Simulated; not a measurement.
# What SrBe3 (built on the sites of a database entry of Ca3Pb) distorts into

Wanted: the energy along a soft mode of SrBe3 (built on the sites of a database entry of Ca3Pb) and the structure at the end.

Calculated with an electronic-structure code; DFT PBEsol, scalar-relativistic, plane waves, norm-conserving pseudopotentials.

The structure was built from a prototype and need not be the compound's stable phase.

**1. The starting structure**

The structure is cubic, space group Pm-3m (No. 221). The conventional cell has a = 4.189 Å, b = 4.189 Å, c = 4.189 Å, α = 90.00°, β = 90.00°, γ = 90.00°. Be has 4 Sr at 2.96 Å and 8 Be at 2.96 Å nearest. Nearest to Sr lie 12 Be at 2.96 Å. Farther neighbours are not listed.

**2. The dispersion**

The cell comes from relaxations at this level that are not shown. Stability and thermal properties need the whole zone. Linear response on a 2×2×2 q mesh gives force constants as far as a supercell of that size would.

input.yaml

```yaml
crystal:
  lattice:
    - [4.1890090279, 0.0, 0.0]
    - [0.0, 4.1890090279, 0.0]
    - [0.0, 0.0, 4.1890090279]
  atoms:
    - { symbol: Be, position: [0.0, 0.5, 0.5] }
    - { symbol: Be, position: [0.5, 0.5, 0.0] }
    - { symbol: Be, position: [0.5, 0.0, 0.5] }
    - { symbol: Sr, position: [0.0, 0.0, 0.0] }
kpoints:
  mp_grid: { grid: [10, 10, 10] }
hamiltonian:
  xc: pbesol
  pseudopotentials: { kind: nc }
scf:
  occupations: { method: methfessel_paxton, width: 0.15 }
output:
  eigenvalues: true
phonons:
  method: dfpt
  qmesh: [2, 2, 2]
  temperatures: { t_max: 1000, t_step: 50 }
  qpath:
    path:
      - [[0.0, 0.0, 0.0], [0.0, 0.5, 0.0], [0.5, 0.5, 0.0], [0.0, 0.0, 0.0], [0.5, 0.5, 0.5], [0.0, 0.5, 0.0]]
      - [[0.5, 0.5, 0.5], [0.5, 0.5, 0.0]]
    npoints: 10
```

Launch:

```
> dft run input.yaml --threads 4 --pin off --max-ram 7168MiB --backend cpu --events-out ev --progress --plain --runs-dir out
```

Numbers of over 12 decimals in the logs are rounded to 6 here.

The log of the run:

```text
Engine: dft, aarch64-unknown-linux-gnu
Pseudopotentials: kind: nc
Pseudopotential: Be, nc, valence charge 4, recommended cutoff 1197.300995 eV (normal), Be.nc.paw (PseudoDojo's, or run here from an input of PseudoDojo's: the run reads no file of this project's for it)
Pseudopotential: Sr, nc, valence charge 10, recommended cutoff 925.187132 eV (normal), Sr.nc.paw (PseudoDojo's, or run here from an input of PseudoDojo's: the run reads no file of this project's for it)
Functional definition: PBEsol
  exchange = pbesol_x
  correlation = pbesol_c
Crystal: 4 atoms, lattice volume = 73.508 Å³
Basis set: ecut = 1197.300995 eV, 6931 PW (Γ), exchange–correlation on 96×96×96 points (8 copies of the dense FFT grid, shifted against one another)
Bands: 15, of which v1, the nominal top of the filled ones, is band 11 counted from 1 (10 counted from 0)
Symmetry: 48 space group operations
k-points: 56 of 1000
Non-local potential: Be, projectors of the file, l = 0: 2, l = 1: 2
Non-local potential: Sr, projectors of the file, l = 0: 2, l = 1: 2, l = 2: 2
Initial density: superposition of atomic densities (chi_scale 0.1, normalization cell, long waves kept (reshape's long-wave potential 0.00 eV rms))
Initial wavefunctions: pseudopotential atomic-orbital guess
Functional: x = pbesol(κ = 0.804, μ = 0.123457), c = pbesol(β = 0.046)
SCF iter   1: F=—  HF=-2059.908684 eV  |F-HF|=—  |Δ(HF+E_count)|=         —  Δρ=2.86e-2  dr2=7.30e-1  ethr=3.10e-3  ⟨swp⟩=6.1  Hψ=5408  notcnv=0
preconditioner: auto → Kerker (q_TF=auto, 2.231 Å⁻¹)  [metal: Δε(μ)=0.009 eV  Ē_g=4.249 eV  σ=0.150 eV  W_gap=0.05  n_scr=18 (ndim 8)  ℏωp=12.2 eV  f_vac=0.000  D(μ)=3.92/eV (n_scr^D=32)]
SCF iter   2: F=—  HF=-2059.739555 eV  |F-HF|=—  |Δ(HF+E_count)|=   1.69e-1  S|Δr|=    0.00e0  Δρ=1.53e-2  dr2=2.86e-1  ethr=3.10e-3  ⟨swp⟩=1.3  Hψ=1308  notcnv=0
SCF iter   3: F=—  HF=-2059.632815 eV  |F-HF|=—  |Δ(HF+E_count)|=   1.07e-1  S|Δr|=    0.00e0  Δρ=2.74e-3  dr2=2.23e-3  ethr=1.30e-3  ⟨swp⟩=3.1  Hψ=1443  notcnv=0
SCF iter   4: F=—  HF=-2059.632999 eV  |F-HF|=—  |Δ(HF+E_count)|=   1.84e-4  S|Δr|=    0.00e0  Δρ=3.80e-4  dr2=8.44e-5  ethr=1.02e-5  ⟨swp⟩=2.1  Hψ=1301  notcnv=0
SCF iter   5: F=—  HF=-2059.633010 eV  |F-HF|=—  |Δ(HF+E_count)|=   1.08e-5  S|Δr|=    0.00e0  Δρ=9.22e-5  dr2=6.10e-6  ethr=3.84e-7  ⟨swp⟩=2.2  Hψ=1304  notcnv=0
SCF iter   6: F=—  HF=-2059.633010 eV  |F-HF|=—  |Δ(HF+E_count)|=   3.48e-7  S|Δr|=    0.00e0  Δρ=1.35e-5  dr2=8.24e-8  ethr=2.77e-8  ⟨swp⟩=1.1  Hψ=868  notcnv=0
SCF iter   7: F=—  HF=-2059.633102 eV  |F-HF|=—  |Δ(HF+E_count)|=   9.17e-5  S|Δr|=    0.00e0  Δρ=2.50e-6  dr2=3.78e-9  ethr=3.75e-10  ⟨swp⟩=2.2  Hψ=1329  notcnv=0
SCF iter   8: F=—  HF=-2059.633102 eV  |F-HF|=—  |Δ(HF+E_count)|=  4.95e-10  S|Δr|=    0.00e0  Δρ=3.82e-7  dr2=9.05e-11  ethr=1.72e-11  ⟨swp⟩=2.5  Hψ=1424  notcnv=0
SCF iter   9: F=-2059.633102 eV  HF=-2059.633102 eV  |F-HF|=9.09e-13  |Δ(HF+E_count)|=  5.00e-12  S|Δr|=    0.00e0  Δρ=8.24e-8  dr2=4.25e-12  ethr=1.00e-12  ⟨swp⟩=8.5  Hψ=5093  notcnv=0
the search or the solves at the SCF's close seem to have found levels that the self-consistency loop had missed (the run counts 2). By its estimate they hold under 1e-12 electrons; where the run keeps them, the occupations were computed again with them
SCF 1 converged in 9 iterations: F = -2059.633102 eV  dr2 = 4.25e-12
Initial density: read from a saved state, or passed on in memory by an earlier SCF of this step, an earlier step, the calling program or the single point that the run made first
iter 1 solved again at ethr=5.49e-8 eV; its pass at ethr=3.10e-3 eV (dr2=1.21e-5 eV) is discarded
SCF iter   1: F=—  HF=-2059.633012 eV  |F-HF|=—  |Δ(HF+E_count)|=         —  Δρ=5.48e-7  dr2=1.63e-10  ethr=5.49e-8  ⟨swp⟩=4.3  Hψ=8519  notcnv=0
eigensolver tolerance schedule: the retry pair's looser diagonalisation over-reported the residual by 74208.51 of it (diagonalisation noise at an unbounded share of the residual, at the tolerance the schedule requests for it); recorded, not acted on — ethr = c·dr2/N_el stays at c = 1.0e-1
preconditioner: auto → Kerker (q_TF=auto, 2.231 Å⁻¹)  [metal: Δε(μ)=0.029 eV  Ē_g=4.326 eV  σ=0.150 eV  W_gap=0.16  n_scr=18 (ndim 8)  ℏωp=12.2 eV  f_vac=0.000  D(μ)=3.31/eV (n_scr^D=26)]
SCF iter   2: F=—  HF=-2059.633102 eV  |F-HF|=—  |Δ(HF+E_count)|=   8.97e-5  S|Δr|=    0.00e0  Δρ=2.75e-7  dr2=2.91e-11  ethr=1.00e-12  ⟨swp⟩=4.1  Hψ=2384  notcnv=0
SCF iter   3: F=—  HF=-2059.633102 eV  |F-HF|=—  |Δ(HF+E_count)|=  2.27e-12  S|Δr|=    0.00e0  Δρ=1.92e-7  dr2=1.61e-11  ethr=1.00e-12  ⟨swp⟩=5.2  Hψ=3085  notcnv=0
SCF iter   4: F=-2059.633102 eV  HF=-2059.633102 eV  |F-HF|=1.36e-12  |Δ(HF+E_count)|=  4.09e-12  S|Δr|=    0.00e0  Δρ=7.77e-8  dr2=3.74e-12  ethr=1.00e-12  ⟨swp⟩=2.2  Hψ=1699  notcnv=0
SCF 2 converged in 4 iterations: F = -2059.633102 eV  dr2 = 3.74e-12
phonons: the bands overlap, so this run is a metal and interpolates without the dipole-dipole term. If the crystal is really an insulator or semiconductor, its LO-TO splitting is missing
NSCF: frozen V_eff on 56 k-points
WARN: eigensolver did not converge (k=45): 1 band(s) unlocked after 2 eigensolves, warm-restarted (20 sweeps on the last) at ethr=1.09e-12 eV (storage-precision floor; scheduled 1.00e-12 eV) (lowest unlocked band 14, counted from 0; max residual 1.59e-5 eV among the unlocked bands, 1.59e-5 eV over every band; other slots of this pass that fall short are told together in one closing line; warning suppressed until the next SCF loop or pass starts)
WARN: eigensolver did not converge in 5 slots of this pass, the one above among them; of largest residual over every band (k=48): 1 band(s) unlocked (lowest unlocked band 14, counted from 0; max residual 1.69e-4 eV among the unlocked bands, 1.69e-4 eV over every band); of lowest unlocked band (k=45): band 14
NSCF: frozen V_eff on 216 k-points
DFPT response loops at q = (0, 0, 0) (fractional): preconditioner auto → Kerker (q_TF=auto, 2.231 Å⁻¹) (partly filled bands, converged f_vac=0.000); β = 1.00, the filter's whole step (`scf.mixing.beta` (0.50) is not read by the response loops under this deck's `scf.mixing.preconditioner`; to damp them name `kerker` or `kerker_dos`, under which they read `scf.mixing.beta`, and type it under 1.00, their step now; both keys bind the ground state too); Broyden in place of MSR1
NSCF: frozen V_eff on 432 k-points
DFPT response loops at q = (0, 0, -0.5) (fractional): mixed as the last ones told, above
NSCF: frozen V_eff on 432 k-points
DFPT response loops at q = (0, -0.5, -0.5) (fractional): mixed as the last ones told, above
NSCF: frozen V_eff on 432 k-points
DFPT response loops at q = (-0.5, -0.5, -0.5) (fractional): mixed as the last ones told, above
SCF converged after 9 iterations
Stability not checked: this state was not tested for a lower state beside it, because cold or Methfessel-Paxton smearing, or corrected tetrahedra, fill the levels in a way that the test cannot read (fill_not_monotonic; see scf.lower_state_search)
Free energy (F): -2059.633102 eV
Harris-Foulkes:  -2059.633102 eV  (|F-HF|=9.09e-13)
Internal energy: -2059.634117 eV  (E = F + TS)
E sigma→0 (E₀):  -2059.633355 eV
Entropy (-TS):   0.001015 eV (0.254 meV/atom)
Fermi energy:    5.807480 eV
--- Per-component energies (eV) ---
  E_band       = -655.727798
  E_kinetic    = 951.273795
  E_local      = -1187.483118  (includes V_loc(G=0)·N_el)
  E_nonlocal   = -693.849092
  E_hartree    = 343.516186
  E_xc         = -414.953526
  E_vxc        = -412.701749  (∫ρ·V_xc dr)
  E_ewald      = -1058.138362
  E_smearing   = 0.001015  (= −TS)
  E_closure    = 0.000000  (closes the sum)
  Σ components = -2059.633102   (vs F -2059.633102, Δ=0.00e0)
--- Band table (eV; the first three rows and the last of 56) ---
  k-point 0: bands = [... 7 lower, -0.5106, 5.5304, 5.5304, 6.1760, 6.1760, 6.1760, 10.5904, 10.5904]
  k-point 1: bands = [... 7 lower, -0.4149, 4.9729, 5.5709, 6.1585, 6.1585, 6.6632, 9.8396, 9.8396]
  k-point 2: bands = [... 7 lower, -0.1359, 4.1168, 5.6863, 6.1006, 6.1006, 7.3996, 9.2612, 9.2612]
  k-point 55: bands = [... 7 lower, 3.8022, 3.8022, 3.8022, 3.8560, 5.6287, 5.6287, 5.6287, 11.5379]
--- Phonons (Γ-DFPT): 3 representative perturbations + reference (Σ response iterations 9) ---
  ASR residual: 5.416e-5 → 0.000e0 eV/Å²; symmetrization residual: 1.752e-6 eV/Å²
  ASR residual per site (eV/Å²): 3.04e-5 3.04e-5 3.04e-5 5.42e-5
  Γ frequencies (cm⁻¹): -311.38 -311.38 -311.38 0.00 0.00 0.00 301.90 301.90 301.90 327.50 327.50 327.50
--- Phonons (arbitrary-q DFPT): 4 irreducible q on the 2×2×2 mesh ---
  q = [0.0000, 0.0000, 0.0000] (star 1, of the zone-centre solve; hermiticity 5.02e-7, symmetrization 1.08e-14): -311.38 -311.38 -311.38 -0.00 -0.00 0.00 301.90 301.90 301.90 327.50 327.50 327.50
  q = [0.0000, 0.0000, -0.5000] (star 3, 7 solved perturbations in 1332 linear systems a pass and spin channel, the states on 216 of 1000 k-point pairs; hermiticity 1.46e-7, symmetrization 7.28e-8, the responses' own estimated error 3.9e-5 eV/Å²): -320.69 -320.69 -292.74 74.96 74.96 161.08 239.10 246.98 277.64 277.64 283.68 283.68
  q = [0.0000, -0.5000, -0.5000] (star 3, 7 solved perturbations in 1332 linear systems a pass and spin channel, the states on 216 of 1000 k-point pairs; hermiticity 8.58e-8, symmetrization 2.85e-8, the responses' own estimated error 3.6e-5 eV/Å²): -360.07 -329.65 -259.52 -68.42 -68.42 -59.25 146.62 221.24 221.24 268.87 268.87 382.01
  q = [-0.5000, -0.5000, -0.5000] (star 1, 3 solved perturbations in 468 linear systems a pass and spin channel, the states on 216 of 1000 k-point pairs; hermiticity 7.74e-8, symmetrization 3.99e-11, the responses' own estimated error 2.4e-5 eV/Å²): -357.18 -184.51 -184.51 -184.51 -177.13 -177.13 255.56 255.56 255.56 391.55 391.55 391.55
  sum rule: each row above includes the acoustic sum rule's correction from the zone centre's row sums; it moved no ω² by more than (0.96 cm⁻¹)²
  mesh force constants: q→R imaginary residual 1.61e-17; ASR residual 5.416e-5 → 0.000e0 eV/Å²; symmetrization residual 3.997e-15 eV/Å²
  interpolated dispersion: 62 rows × 12 modes
  density of states and harmonic sums: on the 16×16×16 q-mesh, interpolated from the force constants of a 2×2×2 supercell (no non-analytic term)
  largest difference from the sums on the solved wave vectors: F 1.01e-1 eV, S 1.34e-4 and C_V 3.24e-5 eV/K
  zero-point energy: 0.110528 eV/cell   skipped modes (ω ≤ 0): 742, of them read as no rigid motion or as one in doubt: 739 (4.498e0 modes/cell left out, lowest -363.61 cm⁻¹)   left out of the sums: 3.75e-1 of the cell's modes: C_V's classical limit lies that fraction below 3 k_B per atom; for a crystal, a wire or a layer, F and S can be off by more, and a phonons.interpolated_qmesh denser along its periods is the remedy for the sampling
```

Run time: 4.4 min. Hardware: 4 threads of Arm Neoverse V2, shared host; peak memory 2.3 GiB.

Numbers from this step:

```yaml
volume_per_atom: 18.38 Å³
gap_on_the_k_mesh: 0 eV
sum_rule_residual_before_enforcement: 5.42e-5 eV/Å²
lowest_frequency_on_the_path: -363.6 cm⁻¹
point_group: m-3m
highest_frequency_on_the_path_or_at_a_solved_wavevector: 391.6 cm⁻¹
highest_optical_mode_at_the_zone_centre_no_lo_to_term: 327.5 cm⁻¹
lowest_optical_zone_centre_mode: -311.4 cm⁻¹
lowest_mode_on_the_q_mesh_acoustic_modes_at_gamma_apart: -360.1 cm⁻¹
```

Frequencies (cm⁻¹) solved at each irreducible wavevector; negative means imaginary. Frequencies by wavevector, by row:

```csv
q in reciprocal lattice units,star,mode 1,mode 2,mode 3,mode 4,mode 10,mode 11,mode 12
0 0 0,1,-311.4,-311.4,-311.4,0,327.5,327.5,327.5
0 0 -0.5,3,-320.7,-320.7,-292.7,75,277.6,283.7,283.7
0 -0.5 -0.5,3,-360.1,-329.6,-259.5,-68.4,268.9,268.9,382
-0.5 -0.5 -0.5,1,-357.2,-184.5,-184.5,-184.5,391.6,391.6,391.6
```

Interpolated from a 2×2×2 q mesh, rough between the solved points. Phonon branches along the path, in cm⁻¹:

```csv
point,branch 1,branch 2,branch 3,branch 4,branch 9,branch 10,branch 11,branch 12
Γ,-311,-311,-311,0,302,328,328,328
halfway,-316,-316,-303,48,288,295,309,309
X,-321,-321,-293,75,278,278,284,284
halfway,-341,-326,-277,-62,255,260,276,348
M,-360,-330,-260,-68,221,269,269,382
halfway,-328,-322,-290,42,269,287,290,336
Γ,-311,-311,-311,0,302,328,328,328
halfway,-348,-287,-287,-102,245,325,328,328
R,-357,-184,-184,-184,256,392,392,392
halfway,-357,-283,-259,-152,247,317,343,345
X,-321,-321,-293,75,278,278,284,284
jump to R,-357,-184,-184,-184,256,392,392,392
halfway,-363,-259,-222,-160,245,341,341,387
M,-360,-330,-260,-68,221,269,269,382
```

Symmetry leaves 4 wavevectors to solve. The lowest mode among them, the acoustic zeros apart, lies at q = (0, -0.5, -0.5) and is imaginary, 360.1i cm⁻¹, so the energy falls along it. Between them the interpolated path dips to 364i cm⁻¹.

**3. The mode frozen in, largest atomic shift 0 Å**

The mode followed lies at q = (-0.5, -0.5, -0.5) with frequency 357.2i cm⁻¹, one of the unstable modes though not the softest. At small amplitude the distorted cell has space group no. 225 by a symmetry search on the positions. The undistorted cell that holds it gives the zero of energy on the same k mesh.

System of this step: SrBe3 (built on the sites of a database entry of Ca3Pb). Symmetry: Pm-3m, No. 221, cubic system. Conventional cell: a = 4.189 Å, b = 4.189 Å, c = 4.189 Å, α = 90.00°, β = 90.00°, γ = 90.00°. Nearest to Be lie 8 Be at 2.96 Å and 4 Sr at 2.96 Å. Nearest to Sr lie 12 Be at 2.96 Å. Farther neighbours are not listed.

input.yaml

```yaml
crystal:
  lattice:
    - [4.1890090279, 4.1890090279, 0.0]
    - [4.1890090279, 0.0, 4.1890090279]
    - [4.1890090279, 0.0, -4.1890090279]
  atoms:
    - { symbol: Be, position: [0.5, 0.5, 0.0] }
    - { symbol: Be, position: [0.5, 0.0, 0.5] }
    - { symbol: Be, position: [0.5, 0.0, 1.0] }
    - { symbol: Be, position: [0.5, 0.5, 0.5] }
    - { symbol: Be, position: [0.0, 0.5, 0.0] }
    - { symbol: Be, position: [0.0, 0.0, 0.5] }
    - { symbol: Sr, position: [0.0, 0.0, 0.0] }
    - { symbol: Sr, position: [0.0, 0.5, 0.5] }
kpoints:
  mp_grid: { grid: [8, 8, 8] }
hamiltonian:
  xc: pbesol
  pseudopotentials: { kind: nc }
scf:
  occupations: { method: methfessel_paxton, width: 0.15 }
output:
  forces: true
  stress: true
  eigenvalues: true
```

The log of the run:

```text
[...]
Crystal: 8 atoms, lattice volume = 147.016 Å³
Basis set: ecut = 1197.300995 eV, 13803 PW (Γ), exchange–correlation on 144×144×144 points (8 copies of the dense FFT grid, shifted against one another)
Bands: 30, of which v1, the nominal top of the filled ones, is band 22 counted from 1 (21 counted from 0)
Symmetry: 96 space group operations
[...]
k-points: 29 of 512
[...]
k-point 0: bands = [... 18 lower, 3.8533, 5.5314, 5.5314, 5.6292, 5.6292, 5.6292, 6.1752, 6.1752, ... 4 higher]
  k-point 1: bands = [... 18 lower, 4.5873, 5.2161, 5.2161, 5.5717, 5.6651, 5.6651, 5.8838, 6.6037, ... 4 higher]
  k-point 2: bands = [... 18 lower, 4.6094, 4.8268, 4.8268, 5.2803, 5.7955, 5.7955, 6.2457, 7.1799, ... 4 higher]
  k-point 28: bands = [... 18 lower, 4.6403, 4.6403, 5.4475, 5.4475, 6.3016, 6.3016, 7.6927, 7.6927, ... 4 higher]
[key lines of the parts left out:]
SCF converged after 7 iterations
Free energy (F): -4119.240040 eV
Fermi energy:    5.811515 eV
P = ⅓ Tr σ = 0.0270 GPa (0.270 kbar)
```

It took 5.9 s on 4 threads; peak memory 1.1 GiB; 23 s of CPU time.

Numbers from this step:

```yaml
pressure: 0.02698 GPa
energy_from_the_undistorted_cell: 0 meV/atom
```

The run ends at a pressure of 0.03 GPa.

**4. The mode frozen in, largest atomic shift 0.6 Å**

The atoms are moved along the unstable eigenvector, the largest shift by 0.6 Å, with the cell fixed.

input.yaml, the sections that differ from step 3:

```yaml
crystal:
  lattice:
    - [4.1890090279, 4.1890090279, 0.0]
    - [4.1890090279, 0.0, 4.1890090279]
    - [4.1890090279, 0.0, -4.1890090279]
  atoms:
    - { symbol: Be, position: [0.5, 0.4283840168, -0.0716159832] }
    - { symbol: Be, position: [0.5, 0.0716159832, 0.5716159832] }
    - { symbol: Be, position: [0.5, 0.0716159832, 0.9283840168] }
    - { symbol: Be, position: [0.5, 0.4283840168, 0.5716159832] }
    - { symbol: Be, position: [0.1432319663, 0.4283840168, -0.0716159832] }
    - { symbol: Be, position: [-0.1432319663, 0.0716159832, 0.5716159832] }
    - { symbol: Sr, position: [0.0, 0.0, 0.0] }
    - { symbol: Sr, position: [0.0, 0.5, 0.5] }
# kpoints, hamiltonian, scf, output: as in step 3
```

The log of the run:

```text
[...]
Crystal: 8 atoms, lattice volume = 147.016 Å³
Basis set: ecut = 1197.300995 eV, 13803 PW (Γ), exchange–correlation on 144×144×144 points (8 copies of the dense FFT grid, shifted against one another)
Bands: 30, of which v1, the nominal top of the filled ones, is band 22 counted from 1 (21 counted from 0)
Symmetry: 48 space group operations
[...]
k-points: 29 of 512
[...]
k-point 0: bands = [... 18 lower, 2.7760, 5.2346, 5.2346, 5.2346, 5.6262, 5.6262, 6.7725, 6.7725, ... 4 higher]
  k-point 1: bands = [... 18 lower, 3.4413, 5.1256, 5.2387, 5.2387, 5.5553, 5.5553, 6.4917, 6.9998, ... 4 higher]
  k-point 2: bands = [... 18 lower, 3.8946, 5.1160, 5.1807, 5.1807, 5.5708, 5.5708, 5.9568, 7.4432, ... 4 higher]
  k-point 28: bands = [... 18 lower, 4.0064, 4.7795, 4.7795, 5.6121, 5.8484, 6.6229, 6.9087, 6.9087, ... 4 higher]
[key lines of the parts left out:]
SCF converged after 8 iterations
Free energy (F): -4121.423081 eV
Fermi energy:    5.599701 eV
P = ⅓ Tr σ = 5.8734 GPa (58.734 kbar)
```

Elapsed: 6.8 s, on 4 threads; peak memory 1.1 GiB; 26 s of CPU time.

This step gave:

```yaml
pressure: 5.873 GPa
energy_from_the_undistorted_cell: -273.4 meV/atom
```

The energy, extrapolated to zero smearing, is -273.44 meV/atom against the undistorted cell.

The run ends at a pressure of 5.87 GPa, with forces up to 0.19 eV/Å.

**5. Energy along the mode, all amplitudes (two of the runs are shown above)**

An imaginary frequency means negative curvature, so the energy should fall and then rise again as anharmonic terms take over.

This step gave:

- depth at the lowest point sampled: 273.4 meV/atom
- largest atomic shift at that point: 0.6 Å

The energy from the parent by largest atomic shift:

```csv
largest atomic shift (Å),energy from the parent (meV/atom)
0.000,0
0.040,-3.05
0.080,-11.8
0.140,-33.7
0.220,-76.7
0.320,-144
0.450,-231
0.600,-273
```

Displacement at unit largest shift by atom:

```csv
atom,x (Å),y (Å),z (Å),size
Be1,-1.00,0.00,0.00,1.00
Be2,1.00,0.00,0.00,1.00
Be3,0.00,0.00,1.00,1.00
Be4,0.00,0.00,-1.00,1.00
Be5,0.00,1.00,0.00,1.00
Be6,0.00,-1.00,0.00,1.00
Sr7,0.00,0.00,0.00,0.00
Sr8,0.00,0.00,0.00,0.00
```

The lowest of the steps tried is the last one, at 0.6 Å, 273 meV/atom below the parent; the bottom of the well need not coincide with a step.

(Continued in part 2 of 2.)

[Logs are printed without paths, hosts, clocks, repeated set-up lines and the standing remarks that a program may print on its own settings, such as how far it seeks lower states.]

[Hosts, paths, dates, database ids (printed as entryN), source tags and the programs' standing remarks are cut or masked in the printed files.]
